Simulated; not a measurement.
# I on Au(100): change of the work function, part 3 of 5

Aim: the work function of Au(100) at several coverages of I (hollow site), and the dipole that each adsorbate carries.

Plane-wave DFT, PBE-D3(BJ), built-in PAW (the session's first sound run).

So far, work function, upper face (eV): step 2 (the clean slab) 5.06; step 3 (37 atoms, coverage 0.111 ML, cell 3x3) 4.91.

### 4. The covered slab, k-mesh 5×5×1, coverage 0.25 ML

System of this step: Au16I (I/Au(100)). The cell holds 17 atoms: 16 Au and 1 I. Cell: a = 5.770 Å, b = 5.770 Å, c = 26.247 Å, α = 90.0°, β = 90.0°, γ = 90.0°. Vacuum lies along c.

Another coverage, to see how the dipoles act on each other as their distance changes.

Contents of input.yaml:

```yaml
crystal:
  lattice:
    - [5.7699913344, 0.0, 0.0]
    - [0.0, 5.7699913344, 0.0]
    - [0.0, 0.0, 26.2469571888]
  atoms:
    - { symbol: Au, position: [0.25, 0.25, 0.3428968903] }
    - { symbol: Au, position: [0.0, 0.0, 0.4206201854] }
    - { symbol: Au, position: [0.25, 0.25, 0.5000210807] }
    - { symbol: Au, position: [0.0, 0.0, 0.579244937] }
    - { symbol: Au, position: [0.25, 0.75, 0.3428968903] }
    - { symbol: Au, position: [0.0, 0.5, 0.4206201854] }
    - { symbol: Au, position: [0.25, 0.75, 0.5000210807] }
    - { symbol: Au, position: [0.0, 0.5, 0.579244937] }
    - { symbol: Au, position: [0.75, 0.25, 0.3428968903] }
    - { symbol: Au, position: [0.5, 0.0, 0.4206201854] }
    - { symbol: Au, position: [0.75, 0.25, 0.5000210807] }
    - { symbol: Au, position: [0.5, 0.0, 0.579244937] }
    - { symbol: Au, position: [0.75, 0.75, 0.3428968903] }
    - { symbol: Au, position: [0.5, 0.5, 0.4206201854] }
    - { symbol: Au, position: [0.75, 0.75, 0.5000210807] }
    - { symbol: Au, position: [0.5, 0.5, 0.579244937] }
    - { symbol: I, position: [0.25, 0.25, 0.6571031097] }
kpoints:
  mp_grid: { grid: [5, 5, 1] }
hamiltonian:
  xc: pbe
  dispersion: d3bj
scf:
  occupations: { method: fermi_dirac, width: 0.1 }
  convergence: { dr2_threshold: 1.0e-08 }
efield:
  axis: 3
  dipole_correction: true
  ramp_position: 0.97
  ramp_width: 0.06
relax:
  f_tol: 0.02
  max_steps: 60
  constraints: [{ sites: [0, 1, 4, 5, 8, 9, 12, 13] }]
output:
  bader: true
  dos: { projected: true, e_range: [-8, 4] }
  write_potential: true
  write_density: true
  volumetric_format: npy
  elf: true
```

The run is started by

```bash
$ dft run input.yaml --threads 8 --pin off --max-ram 12288MiB --backend cpu --events-out ev --progress --plain --runs-dir out
```

Numbers of over 12 decimals in the logs are rounded to 6 here.

The log of the run:

```text
[...]
Crystal: 17 atoms, lattice volume = 873.835 Å³
Basis set: ecut = 420 eV, 17131 PW (Γ), exchange–correlation on 80×80×360 points (8 copies of the dense FFT grid, shifted against one another)
Bands: 193, of which v1, the nominal top of the filled ones, is band 161 counted from 1 (160 counted from 0)
Symmetry: 8 space group operations
[...]
k-points: 6 of 25
[...]
SCF iter   1: F=—  HF=-217907.421536 eV  |F-HF|=—  |Δ(HF+E_count)|=         —  Δρ=2.82e-3  dr2=1.58e0  ethr=1.77e-3  p=-0.000 e·Å  D=-8.65e-5 V/Å  ΔV_dip=0.00 eV  dr2_dipole=6.15e-1  V_vac-E_F(+/−)=4.60/4.60 eV  ⟨swp⟩=7.7  Hψ=4967  notcnv=0  defer=50
[...]
SCF iter  10: F=-217907.383073 eV  HF=-217907.383073 eV  |F-HF|=1.59e-8  |Δ(HF+E_count)|=   2.41e-8  Δρ=2.83e-7  dr2=1.05e-9  ethr=3.12e-12  p=0.081 e·Å  D=1.67e-2 V/Å  ΔV_dip=-0.44 eV  dr2_dipole=1.11e-12  V_vac-E_F(+/−)=4.62/5.06 eV  ⟨swp⟩=9.7  Hψ=7389  notcnv=0
SCF 1 converged in 10 iterations: F = -217907.383073 eV  dr2 = 1.05e-9
[...]
relax step   1: F+E_penalty+E_count = -217907.38307346 eV  Δ(F+E_penalty+E_count) = +0.000e0 eV  max|allowed force component| = 6.079e-1 eV/Å  Δτ_max = 0.0000 Å  (10 SCF iters, accepted)
[...]
SCF iter   9: F=-217907.378972 eV  HF=-217907.378972 eV  |F-HF|=1.80e-8  |Δ(HF+E_count)|=   4.07e-8  Δρ=4.68e-7  dr2=1.93e-9  ethr=3.12e-12  p=0.041 e·Å  D=8.46e-3 V/Å  ΔV_dip=-0.22 eV  dr2_dipole=3.70e-11  V_vac-E_F(+/−)=4.85/5.07 eV  ⟨swp⟩=16.7  Hψ=9099  notcnv=0
SCF 2 converged in 9 iterations: F = -217907.378972 eV  dr2 = 1.93e-9
relax step   2: F+E_penalty+E_count = -217907.37897206 eV  Δ(F+E_penalty+E_count) = +4.101e-3 eV  max|allowed force component| = 6.745e-1 eV/Å  Δτ_max = 0.1138 Å  (9 SCF iters, rejected (line search))
SCF iter   1: F=—  HF=-217907.470637 eV  |F-HF|=—  |Δ(HF+E_count)|=         —  Δρ=1.78e-3  dr2=3.98e-2  ethr=2.26e-4  p=0.041 e·Å  D=8.46e-3 V/Å  ΔV_dip=-0.22 eV  dr2_dipole=1.24e-2  V_vac-E_F(+/−)=4.83/5.05 eV  ⟨swp⟩=4.7  Hψ=2629  notcnv=0  defer=100
[...]
SCF iter   9: F=-217907.463992 eV  HF=-217907.463992 eV  |F-HF|=1.61e-8  |Δ(HF+E_count)|=   2.83e-8  Δρ=3.35e-7  dr2=9.76e-10  ethr=3.12e-12  p=0.057 e·Å  D=1.17e-2 V/Å  ΔV_dip=-0.31 eV  dr2_dipole=9.06e-12  V_vac-E_F(+/−)=4.75/5.06 eV  ⟨swp⟩=15.7  Hψ=8304  notcnv=0
SCF 3 converged in 9 iterations: F = -217907.463992 eV  dr2 = 9.76e-10
relax step   3: F+E_penalty+E_count = -217907.46399249 eV  Δ(F+E_penalty+E_count) = -8.092e-2 eV  max|allowed force component| = 1.046e-1 eV/Å  Δτ_max = 0.0554 Å  (9 SCF iters, accepted)
[...]
relax step   4: F+E_penalty+E_count = -217907.46632948 eV  Δ(F+E_penalty+E_count) = -2.337e-3 eV  max|allowed force component| = 2.928e-2 eV/Å  Δτ_max = 0.0557 Å  (8 SCF iters, accepted)
SCF iter   1: F=—  HF=-217907.467661 eV  |F-HF|=—  |Δ(HF+E_count)|=         —  Δρ=2.98e-4  dr2=1.08e-3  ethr=3.82e-6  p=0.047 e·Å  D=9.75e-3 V/Å  ΔV_dip=-0.26 eV  dr2_dipole=2.94e-4  V_vac-E_F(+/−)=4.80/5.06 eV  ⟨swp⟩=3.0  Hψ=2328  notcnv=0  defer=106
[...]
SCF iter   7: F=-217907.466788 eV  HF=-217907.466788 eV  |F-HF|=1.30e-8  |Δ(HF+E_count)|=   3.17e-8  Δρ=3.20e-7  dr2=9.16e-10  ethr=3.12e-12  p=0.049 e·Å  D=1.02e-2 V/Å  ΔV_dip=-0.27 eV  dr2_dipole=6.38e-12  V_vac-E_F(+/−)=4.79/5.06 eV  ⟨swp⟩=13.7  Hψ=8092  notcnv=0
SCF 5 converged in 7 iterations: F = -217907.466788 eV  dr2 = 9.16e-10
relax step   5: F+E_penalty+E_count = -217907.46678756 eV  Δ(F+E_penalty+E_count) = -4.581e-4 eV  max|allowed force component| = 1.971e-3 eV/Å  Δτ_max = 0.0159 Å  (7 SCF iters, accepted)
[...]
SCF converged after 7 iterations
Free energy (F): -217907.466788 eV
[...]
Internal energy: -217907.256550 eV  (E = F + TS)
E sigma→0 (E₀):  -217907.361669 eV
Entropy (-TS):   -0.210238 eV (-12.367 meV/atom)
Fermi energy:    3.540710 eV
Dipole field:    D = 0.010233 V/Å  (p = 0.049417 e·Å, saw-weighted, corrected)
Work function:   Φ+ = 4.7934 eV   Φ− = 5.0620 eV
[...]
--- Forces (eV/Å), atoms counted from 1 ---
  atom   1  Au     0.00000000     0.00000000    -0.14118134
  atom   2  Au    -0.06832273    -0.06832273     0.18102600
  atom   3  Au     0.00000000     0.00000000     0.00014388
  atom   4  Au    -0.00027802    -0.00027802    -0.00077654
  atom   5  Au    -0.00000000     0.00000000    -0.18953204
  atom   6  Au    -0.06832273     0.06832273     0.18102600
  atom   7  Au     0.00000000     0.00000000    -0.00197087
  atom   8  Au    -0.00027802     0.00027802    -0.00077654
  atom   9  Au    -0.00000000     0.00000000    -0.18953204
  atom  10  Au     0.06832273    -0.06832273     0.18102600
  atom  11  Au     0.00000000     0.00000000    -0.00197087
  atom  12  Au     0.00027802    -0.00027802    -0.00077654
  atom  13  Au    -0.00000000     0.00000000    -0.19727199
  atom  14  Au     0.06832273     0.06832273     0.18102600
  atom  15  Au     0.00000000     0.00000000     0.00144176
  atom  16  Au     0.00027802     0.00027802    -0.00077654
  atom  17  I      0.00000000     0.00000000    -0.00114666
  max |Σ_I F_I| component: 2.23e-5 eV/Å
--- Band table (eV; the first three rows and the last of 6) ---
  k-point 0: bands = [... 157 lower, 3.3451, 3.3451, 3.3461, 3.4321, 3.6070, 3.6936, 3.6936, 4.4138, ... 28 higher]
  k-point 1: bands = [... 157 lower, 2.3522, 3.5858, 3.5866, 3.7045, 3.9731, 4.1268, 4.7169, 5.2685, ... 28 higher]
  k-point 2: bands = [... 157 lower, 2.6311, 3.3701, 4.0347, 4.0683, 4.5967, 4.6099, 4.6377, 5.1037, ... 28 higher]
  k-point 5: bands = [... 157 lower, 2.0533, 2.5131, 2.5197, 3.0665, 3.3394, 4.0099, 4.0292, 4.7204, ... 28 higher]
--- Relaxed structure (5 steps of the walk, 4 accepted, 0 SCFs on fresh bases) ---
  F+E_penalty+E_count = -217907.46678756 eV   max|allowed force component| = 1.971e-3 eV/Å
  atoms:
    - { symbol: Au, position: [0.25, 0.25, 0.342897] }
    - { symbol: Au, position: [0.0, 0.0, 0.420620] }
    - { symbol: Au, position: [0.25, 0.25, 0.500063] }
    - { symbol: Au, position: [-0.00467815, -0.00467815, 0.579903] }
    - { symbol: Au, position: [0.25, 0.75, 0.342897] }
    - { symbol: Au, position: [0.0, 0.5, 0.420620] }
    - { symbol: Au, position: [0.25, 0.75, 0.499544] }
    - { symbol: Au, position: [-0.00467815, 0.504678, 0.579903] }
    - { symbol: Au, position: [0.75, 0.25, 0.342897] }
    - { symbol: Au, position: [0.5, 0.0, 0.420620] }
    - { symbol: Au, position: [0.75, 0.25, 0.499544] }
    - { symbol: Au, position: [0.504678, -0.00467815, 0.579903] }
    - { symbol: Au, position: [0.75, 0.75, 0.342897] }
    - { symbol: Au, position: [0.5, 0.5, 0.420620] }
    - { symbol: Au, position: [0.75, 0.75, 0.502146] }
    - { symbol: Au, position: [0.504678, 0.504678, 0.579903] }
    - { symbol: I, position: [0.25, 0.25, 0.660730] }
--- Bader charges: 17 sites ---
  site symbol  charge [e]  shift [e]
     0     Au     -0.0349     0.0000
     1     Au      0.0389     0.0000
     2     Au      0.0119     0.0000
     3     Au     -0.0058     0.0000
     4     Au     -0.0320     0.0000
     5     Au      0.0389     0.0000
     6     Au      0.0224     0.0000
     7     Au     -0.0058     0.0000
     8     Au     -0.0320     0.0000
     9     Au      0.0389     0.0000
    10     Au      0.0224     0.0000
    11     Au     -0.0058     0.0000
    12     Au     -0.0566     0.0000
    13     Au      0.0389     0.0000
    14     Au      0.0385     0.0000
    15     Au     -0.0058     0.0000
    16      I     -0.0724     0.0000
  estimated error of the sums over rays = 2.8e-4 e
```

Elapsed: 48 s, on 8 threads of Intel Xeon 6975P-C (Granite Rapids), shared host; peak memory 5 GiB; 6.2 min of CPU time.

The steps of the relaxation:

| step | energy less that of the first step (eV) | largest force component (eV/Å) |
| --- | --- | --- |
| 1 | 0.0000 | 0.6079 |
| 2 | 0.0041 | 0.6745 |
| 3 | -0.0809 | 0.1046 |
| 4 | -0.0833 | 0.0293 |
| 5 | -0.0837 | 0.0020 |

Relaxation step 2 was tried and not accepted.

The run keeps the 8 symmetry operations that it works with, so distortions that break them were not tested.

The atoms that moved most (Å):

| atom | dx | dy | dz | length |
| --- | --- | --- | --- | --- |
| I17 | 0.000 | 0.000 | 0.095 | 0.095 |
| Au15 | 0.000 | 0.000 | 0.056 | 0.056 |
| Au16 | 0.027 | 0.027 | 0.017 | 0.042 |
| Au8 | -0.027 | 0.027 | 0.017 | 0.042 |
| Au12 | 0.027 | -0.027 | 0.017 | 0.042 |
| Au4 | -0.027 | -0.027 | 0.017 | 0.042 |
| Au7 | 0.000 | 0.000 | -0.013 | 0.013 |
| Au11 | 0.000 | 0.000 | -0.013 | 0.013 |

The relaxed structure:

```xyz
17
Lattice="5.7700 0.0000 0.0000 0.0000 5.7700 0.0000 0.0000 0.0000 26.2470" Properties=species:S:1:pos:R:3
Au    1.4425    1.4425    9.0000
Au    0.0000    0.0000   11.0400
Au    1.4425    1.4425   13.1251
Au   -0.0270   -0.0270   15.2207
Au    1.4425    4.3275    9.0000
Au    0.0000    2.8850   11.0400
Au    1.4425    4.3275   13.1115
Au   -0.0270    2.9120   15.2207
Au    4.3275    1.4425    9.0000
Au    2.8850    0.0000   11.0400
Au    4.3275    1.4425   13.1115
Au    2.9120   -0.0270   15.2207
Au    4.3275    4.3275    9.0000
Au    2.8850    2.8850   11.0400
Au    4.3275    4.3275   13.1798
Au    2.9120    2.9120   15.2207
I     1.4425    1.4425   17.3421
```

This step gave:

```
energy at zero smearing        : -217907.3617 eV
work function, upper face      : 4.793 eV
dipole along the normal        : 0.04942 e·Å
step between the vacuum levels : -0.2686 eV
```

The density of states has structure finer than the step of the table below, so its rows give means over 0.5 eV, whole bins alone (the curve runs from -8 to 1.98 eV). Peaks (eV: height): -4.33: 112, -4.24: 83.2, -4.00: 103, -3.91: 63.9, -3.76: 71.2, -2.95: 61.5, -2.68: 69.5.

Density of states against energy, zero at the Fermi level; means over each step:

| energy (eV) | density of states (states/eV a cell) |
| --- | --- |
| -7.5 | 3.52 |
| -7.0 | 6.48 |
| -6.5 | 12.7 |
| -6.0 | 29.4 |
| -5.5 | 25.6 |
| -5.0 | 28.3 |
| -4.5 | 42.4 |
| -4.0 | 41.8 |
| -3.5 | 38.0 |
| -3.0 | 37.6 |
| -2.5 | 41.6 |
| -2.0 | 36.1 |
| -1.5 | 13.9 |
| -1.0 | 5.35 |
| -0.5 | 3.96 |
| 0.0 | 6.06 |
| 0.5 | 5.85 |
| 1.0 | 4.72 |
| 1.5 | 4.28 |

Projected DOS per atom over height of the atomic layer and energy from the Fermi level. Layers: Au4 Au4 Au4 Au4 I from below.

Values in states/eV, 22 rows by 5 columns, each cell a mean:
```
0.20 0.22 0.25 0.27 0.20
0.17 0.15 0.17 0.21 0.23
0.18 0.18 0.15 0.18 0.20
0.26 0.27 0.23 0.25 0.35
0.32 0.30 0.30 0.32 0.48
0.20 0.18 0.17 0.22 0.46
0.29 0.23 0.24 0.27 0.69
0.66 0.45 0.50 0.72 1.39
2.06 2.14 2.01 1.55 1.26
3.15 2.23 1.91 2.41 0.56
3.24 1.68 1.96 2.76 0.69
2.68 1.57 1.89 2.55 1.08
2.42 1.22 1.49 2.43 1.31
2.61 2.72 2.70 2.78 1.46
1.63 2.05 2.20 2.24 0.99
1.56 1.94 1.86 1.89 0.49
1.05 1.58 1.43 1.24 0.26
1.24 2.48 2.21 1.25 0.36
0.49 1.57 1.56 0.64 0.18
0.29 0.83 0.79 0.35 0.09
0.14 0.32 0.30 0.16 0.05
0.03 0.09 0.09 0.03 0.01
```
Columns: height of the atomic layer (Å) from 9 to 17.3; rows upwards: energy from the Fermi level (eV) from -7.96 to 1.95.

Valence density in the ca plane at fractional y = 0.250, with atoms of Au and I within 0.2 Å of it. It is the smooth field of the valence electrons, not physical close to the nuclei.

Values in units of 1e0 e/Å³, 8 rows by 16 columns, each cell a mean:
```
0.9 0.8 0.2 0.2 0.8 0.9 0.2 0.2 0.1 0.0 0.0 0.0 0.0 0.0 0.0 0.0
6.3 5.1 0.2 0.2 5.4 5.9 0.2 0.1 0.0 0.0 0.0 0.0 0.0 0.0 0.0 0.0
4.6 3.7 0.2 0.2 4.0 4.4 0.2 0.1 0.0 0.0 0.0 0.0 0.0 0.0 0.0 0.0
0.4 0.4 0.2 0.2 0.4 0.4 0.2 0.2 0.1 0.1 0.0 0.0 0.0 0.0 0.0 0.0
0.9 0.7 0.2 0.2 0.8 0.9 0.2 0.2 0.4 0.7 0.1 0.0 0.0 0.0 0.0 0.0
6.4 5.1 0.2 0.2 5.3 6.1 0.2 0.2 3.0 8.3 0.4 0.0 0.0 0.0 0.0 0.0
4.6 3.7 0.2 0.2 3.9 4.4 0.2 0.2 2.0 5.4 0.3 0.0 0.0 0.0 0.0 0.0
0.4 0.4 0.2 0.2 0.4 0.4 0.2 0.2 0.3 0.4 0.1 0.0 0.0 0.0 0.0 0.0
```
Columns run along c (16.0 Å, from fractional 0.32 to 0.93 of the cell), rows up along a (5.8 Å). Atoms in or near the plane, at fractional coordinates: Au at (0.34, 0.25), Au at (0.50, 0.25), Au at (0.34, 0.75), Au at (0.50, 0.75), I at (0.66, 0.25).

ELF in the ca plane at fractional y = 0.250, with atoms of Au and I within 0.2 Å of it. It is the smooth field of the valence electrons, not physical close to the nuclei.

Values, 8 rows by 16 columns, each cell a mean:
```
0.32 0.28 0.18 0.19 0.29 0.30 0.19 0.17 0.14 0.32 0.22 0.04 0.00 0.00 0.00 0.00
0.56 0.52 0.17 0.17 0.52 0.54 0.19 0.11 0.04 0.01 0.01 0.00 0.00 0.00 0.00 0.00
0.51 0.47 0.17 0.17 0.47 0.49 0.19 0.12 0.05 0.04 0.03 0.00 0.00 0.00 0.00 0.00
0.27 0.23 0.19 0.19 0.23 0.24 0.19 0.18 0.22 0.48 0.33 0.06 0.00 0.00 0.00 0.00
0.32 0.28 0.18 0.19 0.29 0.29 0.18 0.19 0.53 0.69 0.65 0.17 0.01 0.00 0.00 0.00
0.57 0.52 0.17 0.17 0.52 0.55 0.18 0.20 0.47 0.40 0.70 0.26 0.02 0.00 0.00 0.00
0.51 0.46 0.17 0.17 0.47 0.49 0.18 0.20 0.51 0.47 0.70 0.24 0.02 0.00 0.00 0.00
0.27 0.23 0.19 0.19 0.24 0.24 0.18 0.19 0.48 0.71 0.59 0.14 0.01 0.00 0.00 0.00
```
Columns run along c (16.0 Å, from fractional 0.32 to 0.93 of the cell), rows up along a (5.8 Å). Atoms in or near the plane, at fractional coordinates: Au at (0.34, 0.25), Au at (0.50, 0.25), Au at (0.34, 0.75), Au at (0.50, 0.75), I at (0.66, 0.25).

Electrostatic potential energy in the ca plane at fractional y = 0.250, with atoms of Au and I within 0.2 Å of it. With pseudopotentials it is smooth inside the atoms' cores, unlike the true potential.

Values in eV, 8 rows by 16 columns, each cell a mean:
```
 -6  -4   5   5  -5  -6   5   5   7   8   8   8   8   8   8   8
-36 -31   5   4 -33 -35   4   7   8   8   8   8   8   8   8   8
-31 -26   5   5 -28 -30   5   7   8   8   8   8   8   8   8   8
  1   1   4   5   1   1   5   5   7   7   8   8   8   8   8   8
 -6  -4   5   5  -5  -6   5   5  -2  -7   5   8   8   8   8   8
-37 -31   5   5 -33 -36   4   5  -8  -2  -1   8   8   8   8   8
-31 -26   5   5 -27 -30   4   5  -9  -7   1   8   8   8   8   8
  1   1   4   5   1   0   5   5   2  -2   6   8   8   8   8   8
```
Columns run along c (16.0 Å, from fractional 0.32 to 0.93 of the cell; values clipped at the 3rd and 97th percentile), rows up along a (5.8 Å). Atoms in or near the plane, at fractional coordinates: Au at (0.34, 0.25), Au at (0.50, 0.25), Au at (0.34, 0.75), Au at (0.50, 0.75), I at (0.66, 0.25).

The relaxation took 5 steps and lowered the energy by 0.084 eV; the largest force on the free atoms ends at 0.0020 eV/Å.

By hand: a sheet of dipoles makes a step −p/(ε₀A) in the electron's potential. With e/ε₀ = 180.95 V·Å, p = 0.04942 e·Å and A = 33.29 Å², that is −180.95 × (0.04942) / 33.29 = -0.269 eV, and the two vacuum levels of the run differ by -0.269 eV.

The covered face has 4.79 eV, -0.27 eV against the clean one; the bare back face has moved by +0.02 eV, a measure of how thin the slab is.

### 5. The covered slab, k-mesh 5×5×1, coverage 0.5 ML

System of this step: Au8I (I/Au(100)). The cell holds 18 atoms: 16 Au and 2 I. Its edges and angles: a = 5.770 Å, b = 5.770 Å, c = 26.247 Å, α = 90.0°, β = 90.0°, γ = 90.0°. Vacuum lies along c.

Another coverage, to see how the dipoles act on each other as their distance changes.

input.yaml: that of step 4 with these lines changed.

```diff
@@ -23,2 +23,3 @@
     - { symbol: I, position: [0.25, 0.25, 0.6571031097] }
+    - { symbol: I, position: [0.75, 0.75, 0.6571031097] }
 kpoints:
@@ -46,2 +47 @@
   volumetric_format: npy
-  elf: true
```

The log of the run:

```text
[...]
Crystal: 18 atoms, lattice volume = 873.835 Å³
Basis set: ecut = 420 eV, 17131 PW (Γ), exchange–correlation on 80×80×360 points (8 copies of the dense FFT grid, shifted against one another)
Bands: 203, of which v1, the nominal top of the filled ones, is band 169 counted from 1 (168 counted from 0)
Symmetry: 16 space group operations
[...]
2     Au      0.0159     0.0000
     3     Au      0.0262     0.0000
     4     Au     -0.0247     0.0000
     5     Au      0.0384     0.0000
     6     Au      0.0220     0.0000
     7     Au      0.0262     0.0000
[...]
14     Au      0.0159     0.0000
    15     Au      0.0262     0.0000
    16      I     -0.0891     0.0000
    17      I     -0.0891     0.0000
  estimated error of the sums over rays = 2.8e-4 e
[key lines of the parts left out:]
SCF converged after 6 iterations
Free energy (F): -225421.412970 eV
Fermi energy:    4.010807 eV
Dipole field:    D = 0.003840 V/Å  (p = 0.018543 e·Å, saw-weighted, corrected)
Work function:   Φ+ = 4.9299 eV   Φ− = 5.0307 eV
```

Elapsed: 42 s, on 8 threads; peak memory 5.2 GiB; 5.5 min of CPU time.

The steps of the relaxation:

| step | energy less that of the first step (eV) | largest force component (eV/Å) |
| --- | --- | --- |
| 1 | 0.0000 | 0.6929 |
| 2 | -0.0811 | 0.1766 |
| 3 | -0.0919 | 0.0481 |
| 4 | -0.0926 | 0.0028 |

Forces are held to the 16 operations that the run works with; a distortion that breaks them can't arise in this run.

The atoms that moved most (Å):

| atom | dx | dy | dz | length |
| --- | --- | --- | --- | --- |
| I18 | 0.000 | 0.000 | 0.140 | 0.140 |
| I17 | 0.000 | 0.000 | 0.140 | 0.140 |
| Au3 | 0.000 | 0.000 | 0.035 | 0.035 |
| Au15 | 0.000 | 0.000 | 0.035 | 0.035 |
| Au11 | 0.000 | 0.000 | -0.019 | 0.019 |
| Au7 | 0.000 | 0.000 | -0.019 | 0.019 |
| Au12 | 0.000 | 0.000 | 0.014 | 0.014 |
| Au16 | 0.000 | 0.000 | 0.014 | 0.014 |

Final coordinates:

```xyz
18
Lattice="5.7700 0.0000 0.0000 0.0000 5.7700 0.0000 0.0000 0.0000 26.2470" Properties=species:S:1:pos:R:3
Au    1.4425    1.4425    9.0000
Au    0.0000    0.0000   11.0400
Au    1.4425    1.4425   13.1595
Au    0.0000    0.0000   15.2171
Au    1.4425    4.3275    9.0000
Au    0.0000    2.8850   11.0400
Au    1.4425    4.3275   13.1052
Au    0.0000    2.8850   15.2171
Au    4.3275    1.4425    9.0000
Au    2.8850    0.0000   11.0400
Au    4.3275    1.4425   13.1052
Au    2.8850    0.0000   15.2171
Au    4.3275    4.3275    9.0000
Au    2.8850    2.8850   11.0400
Au    4.3275    4.3275   13.1595
Au    2.8850    2.8850   15.2171
I     1.4425    1.4425   17.3869
I     4.3275    4.3275   17.3869
```

The relaxation took 4 steps and lowered the energy by 0.093 eV; the largest force on the free atoms ends at 0.0028 eV/Å.

The covered face has 4.93 eV, -0.13 eV against the clean one; the bare back face has moved by -0.01 eV, a measure of how thin the slab is.

(Part 3 of 5 ends here.)

[Logs are printed without paths, hosts, clocks, repeated set-up lines and the standing remarks that a program may print on its own settings, such as how far it seeks lower states.]

[Hosts, paths, dates, database ids (printed as entryN), source tags and the programs' standing remarks are cut or masked in the printed files.]

[Maps of the electrostatic potential energy from the program leave out the sawtooth potential of an applied field or a dipole correction, so their vacuum need not be flat; planar profiles and work functions include it.]

[The density of states shown here was stored with 400 of the rows of the run's finer table, so its peaks can read low, often by over a quarter, or be missed, and its means over a window can be off by a tenth or more.]
